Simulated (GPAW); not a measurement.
## Work function of 2H-WSeTe monolayer at several levels

How far do functional and basis move the work function of 2H-WSeTe monolayer? Where a layer proves gapped, the work function hangs on where the smearing puts the Fermi level, and the band edges take its place.

Program: GPAW 26.7.0. Level of theory: GPAW, PAW setups; layer in a repeated cell with vacuum, relaxation of atoms and in-plane cell, in the first sound run; inputs show where later runs differ. Results are calculated unless marked as measured.

Report form: the programs' logs are mostly left out.

### 1. The starting structure

The cell holds 3 atoms: 1 Te, 1 W and 1 Se. Its edges and angles: a = 3.435 Å, b = 3.435 Å, c = 21.858 Å, α = 90.0°, β = 90.0°, γ = 120.0°. Vacuum lies along c.

### 2. Relaxation

The atoms are relaxed first, since the surface dipole, and with it the work function, follows the positions of the outer layers.

Contents of run.py:

```python
import json
import numpy as np
from ase import Atoms
from ase.filters import FrechetCellFilter
from ase.optimize import BFGS
from gpaw import GPAW, PW

slab = Atoms(
    ['Te', 'W', 'Se'],
    positions=[
        [-0.00000, 1.98320, 9.00000],
        [0.00000, 0.00000, 11.05793],
        [-0.00000, 1.98320, 12.85755]],
    cell=[[3.435, 0.0, 0.0], [-1.7175, 2.9748, 0.0], [0.0, 0.0, 21.8575]],
    pbc=[True, True, True])

slab.calc = GPAW(mode=PW(600), xc='PBE', kpts={'size': (9, 9, 1), 'gamma': True},
                 occupations={'name': 'fermi-dirac', 'width': 0.05}, nbands='160%',
                 convergence={'density': 1e-05}, maxiter=200,
                 symmetry={'tolerance': 1e-3}, txt='slab.txt')
result = {}
# The in-plane cell is free; stress needs a cell that repeats along all three vectors
path = []
opt = BFGS(FrechetCellFilter(slab, mask=[1, 1, 0, 0, 0, 1]), maxstep=0.2)
opt.attach(lambda: path.append((slab.get_potential_energy(), slab.positions.tolist(), slab.get_forces().tolist())))
result['relaxed'] = bool(opt.run(fmax=0.02, steps=45))
result['path'] = path
result['cell'] = slab.cell.tolist()
print('in-plane lattice', slab.cell.cellpar().round(4)[[0, 1, 5]])
energy = slab.get_potential_energy()
fermi = slab.calc.get_fermi_level()
v = slab.calc.get_electrostatic_potential().mean((0, 1)) - fermi
n = slab.calc.get_pseudo_density().mean((0, 1))
L = slab.cell[2, 2]
z = np.arange(len(v)) * L / len(v)
low, high = slab.positions[:, 2].min(), slab.positions[:, 2].max()
below, above = np.interp([low - 6.8, high + 6.8], z, v)
slopes = [np.interp(x, z, np.gradient(v, z)) for x in (low - 6.8, high + 6.8)]
eps = np.array([[slab.calc.get_eigenvalues(k, s) for k in range(len(slab.calc.get_ibz_k_points()))]
                for s in range(slab.calc.get_number_of_spins())]) - fermi
top, bottom = eps[eps < 0].max(), eps[eps > 0].min()
dipole = slab.get_dipole_moment()[2]
print(f'energy {energy:.4f} eV, Fermi level {fermi:.4f} eV, dipole {dipole:.5f} e A')
print(f'potential 6.8 A off the faces, from the Fermi level: lower {below:.4f} eV, upper {above:.4f} eV')
print(f'slope of the potential there: lower {slopes[0]:.5f}, upper {slopes[1]:.5f} eV/A')
print(f'nearest levels on the mesh: {top:.4f} and {bottom:.4f} eV')
print('magnetic moment', round(slab.get_magnetic_moment(), 3))
result.update(energy=energy, fermi=fermi, dipole=dipole, below=below, above=above, slopes=slopes, edges=[top, bottom],
              z=z.tolist(), v=v.tolist(), n=n.tolist(), positions=slab.positions.tolist(),
              forces=slab.get_forces(apply_constraint=False).tolist(), moments=slab.get_magnetic_moments().tolist())
json.dump(result, open('result.json', 'w'))
```

Launch:

```bash
$ OMP_NUM_THREADS=1 OPENBLAS_NUM_THREADS=1 python run.py
```

Elapsed: 4.8 min, on 1 thread of Arm Neoverse V1, shared host; peak memory 0.35 GiB.

This step gave:

```
dipole along the normal                    : -0.05271 e·Å
levels nearest the Fermi level on the mesh : -0.6778, 0.6804 eV from the Fermi level
```

Table of electrostatic potential energy of an electron (without an applied field's), less the Fermi level, planar mean by z:

```
z (Å)  electrostatic potential energy of an electron (without an applied field's), less the Fermi level, planar mean (eV)
    0                                                                                                                4.26
    1                                                                                                                4.21
    2                                                                                                                4.17
    3                                                                                                                4.13
    4                                                                                                                4.09
    5                                                                                                                4.04
    6                                                                                                                3.99
    7                                                                                                                3.81
    8                                                                                                                1.40
    9                                                                                                               -20.6
   10                                                                                                               -5.66
   11                                                                                                               -20.1
   12                                                                                                               -6.24
   13                                                                                                               -11.5
   14                                                                                                                3.61
   15                                                                                                                4.50
   16                                                                                                                4.50
   17                                                                                                                4.46
   18                                                                                                                4.42
   19                                                                                                                4.38
   20                                                                                                                4.34
   21                                                                                                                4.29
```

Pseudo valence density, planar mean against z:

```
z (Å)  pseudo valence density, planar mean (e/Å³)
  5.5                                      9.8e-5
  6.0                                      4.0e-4
  6.5                                     0.00162
  7.0                                     0.00660
  7.5                                      0.0274
  8.0                                       0.104
  8.5                                       0.280
  9.0                                       0.178
  9.5                                       0.292
 10.0                                       0.382
 10.5                                       0.532
 11.0                                        1.28
 11.5                                       0.688
 12.0                                       0.441
 12.5                                       0.317
 13.0                                       0.335
 13.5                                       0.191
 14.0                                      0.0486
 14.5                                      0.0108
 15.0                                     0.00246
 15.5                                      5.8e-4
 16.0                                      1.4e-4
 16.5                                      3.5e-5
```

The relaxation lowered the energy of the cell by 0.432 eV (energies extrapolated to zero smearing; the optimiser's log prints free energies). The largest force left on a free atom is 0.0040 eV/Å.

### 3. The slab's potential

The work function is the vacuum plateau of the electrostatic potential less the Fermi level; a dipole layer lets the two faces have plateaus of their own.

This step: GPAW, PAW setups; slab in vacuum (GPAW 26.7.0).

The cell differs from the one that the last finished run ended in (c 21.858 → 21.495 Å).

Changes to run.py since step 2:

```diff
@@ -3,4 +3,2 @@
 from ase import Atoms
-from ase.filters import FrechetCellFilter
-from ase.optimize import BFGS
 from gpaw import GPAW, PW
@@ -10,21 +8,14 @@
     positions=[
-        [-0.00000, 1.98320, 9.00000],
-        [0.00000, 0.00000, 11.05793],
-        [-0.00000, 1.98320, 12.85755]],
-    cell=[[3.435, 0.0, 0.0], [-1.7175, 2.9748, 0.0], [0.0, 0.0, 21.8575]],
-    pbc=[True, True, True])
+        [0.00000, 1.98181, 9.00000],
+        [0.00000, 0.00000, 10.86944],
+        [0.00000, 1.98181, 12.49548]],
+    cell=[[3.43259, -0.0, 0.0], [-1.7163, 2.97272, 0.0], [0.0, 0.0, 21.4955]],
+    pbc=[True, True, False])
 
-slab.calc = GPAW(mode=PW(600), xc='PBE', kpts={'size': (9, 9, 1), 'gamma': True},
+slab.calc = GPAW(mode=PW(400), xc='PBE', kpts={'size': (9, 9, 1), 'gamma': True},
                  occupations={'name': 'fermi-dirac', 'width': 0.05}, nbands='160%',
                  convergence={'density': 1e-05}, maxiter=200,
+                 poissonsolver={'dipolelayer': 'xy'},
                  symmetry={'tolerance': 1e-3}, txt='slab.txt')
 result = {}
-# The in-plane cell is free; stress needs a cell that repeats along all three vectors
-path = []
-opt = BFGS(FrechetCellFilter(slab, mask=[1, 1, 0, 0, 0, 1]), maxstep=0.2)
-opt.attach(lambda: path.append((slab.get_potential_energy(), slab.positions.tolist(), slab.get_forces().tolist())))
-result['relaxed'] = bool(opt.run(fmax=0.02, steps=45))
-result['path'] = path
-result['cell'] = slab.cell.tolist()
-print('in-plane lattice', slab.cell.cellpar().round(4)[[0, 1, 5]])
 energy = slab.get_potential_energy()
```

It took 20 s on 1 thread; peak memory 0.19 GiB.

Numbers from this step:

- dipole along the normal: -0.03858 e·Å
- levels nearest the Fermi level on the mesh: -0.6781, 0.6807 eV from the Fermi level
- upper work function: 4.603 eV
- lower work function: 3.923 eV
- upper ionisation energy: 5.281 eV

Electrostatic potential energy of an electron (without an applied field's), less the Fermi level, planar mean against z:

```
z (Å)  electrostatic potential energy of an electron (without an applied field's), less the Fermi level, planar mean (eV)
  0.0                                                                                                                4.26
  0.5                                                                                                                3.92
  1.0                                                                                                                3.92
  1.5                                                                                                                3.92
  2.0                                                                                                                3.92
  2.5                                                                                                                3.92
  3.0                                                                                                                3.92
  3.5                                                                                                                3.92
  4.0                                                                                                                3.92
  4.5                                                                                                                3.92
  5.0                                                                                                                3.92
  5.5                                                                                                                3.92
  6.0                                                                                                                3.91
  6.5                                                                                                                3.86
  7.0                                                                                                                3.67
  7.5                                                                                                                2.88
  8.0                                                                                                              -0.283
  8.5                                                                                                               -10.7
  9.0                                                                                                               -22.8
  9.5                                                                                                               -11.5
 10.0                                                                                                               -5.24
 10.5                                                                                                               -14.2
 11.0                                                                                                               -19.3
 11.5                                                                                                               -8.25
 12.0                                                                                                               -8.54
 12.5                                                                                                               -19.0
 13.0                                                                                                               -5.77
 13.5                                                                                                                2.08
 14.0                                                                                                                4.04
 14.5                                                                                                                4.48
 15.0                                                                                                                4.57
 15.5                                                                                                                4.60
 16.0                                                                                                                4.60
 16.5                                                                                                                4.60
 17.0                                                                                                                4.60
 17.5                                                                                                                4.60
 18.0                                                                                                                4.60
 18.5                                                                                                                4.60
 19.0                                                                                                                4.60
 19.5                                                                                                                4.60
 20.0                                                                                                                4.60
 20.5                                                                                                                4.60
 21.0                                                                                                                4.60
```

The pseudo valence density, planar mean by z:

```
z (Å)  pseudo valence density, planar mean (e/Å³)
 0.00                                           0
 0.64                                           0
 1.07                                           0
 1.72                                           0
 2.36                                           0
 2.79                                           0
 3.44                                           0
 4.08                                      3.5e-6
 4.51                                      1.1e-5
 5.16                                      6.3e-5
 5.80                                      3.8e-4
 6.23                                     0.00128
 6.88                                     0.00792
 7.52                                      0.0482
 7.95                                       0.144
 8.60                                       0.298
 9.24                                       0.244
 9.67                                       0.393
10.32                                       0.530
10.96                                        1.26
11.61                                       0.452
12.04                                       0.453
12.68                                       0.279
13.33                                       0.184
13.76                                      0.0573
14.40                                     0.00820
15.05                                     0.00120
15.48                                      3.5e-4
16.12                                      5.5e-5
16.77                                      1.0e-5
17.20                                      3.7e-6
17.84                                           0
18.49                                           0
18.92                                           0
19.56                                           0
20.21                                           0
20.64                                           0
21.28                                           0
```

The layer is gapped, so the Fermi level lies somewhere inside the gap, set by smearing and numerics, and these work functions are no property of the material; the band edges below the vacuum level are. The potential is flat to 4.5e-5 eV/Å where it is read, so the vacuum is wide enough.

(Continued in part 2 of 3.)

[Logs are printed without paths, hosts, clocks, repeated set-up lines and the standing remarks that a program may print on its own settings, such as how far it seeks lower states.]

[Hosts, paths, dates, database ids (printed as entryN), source tags and the programs' standing remarks are cut or masked in the printed files.]
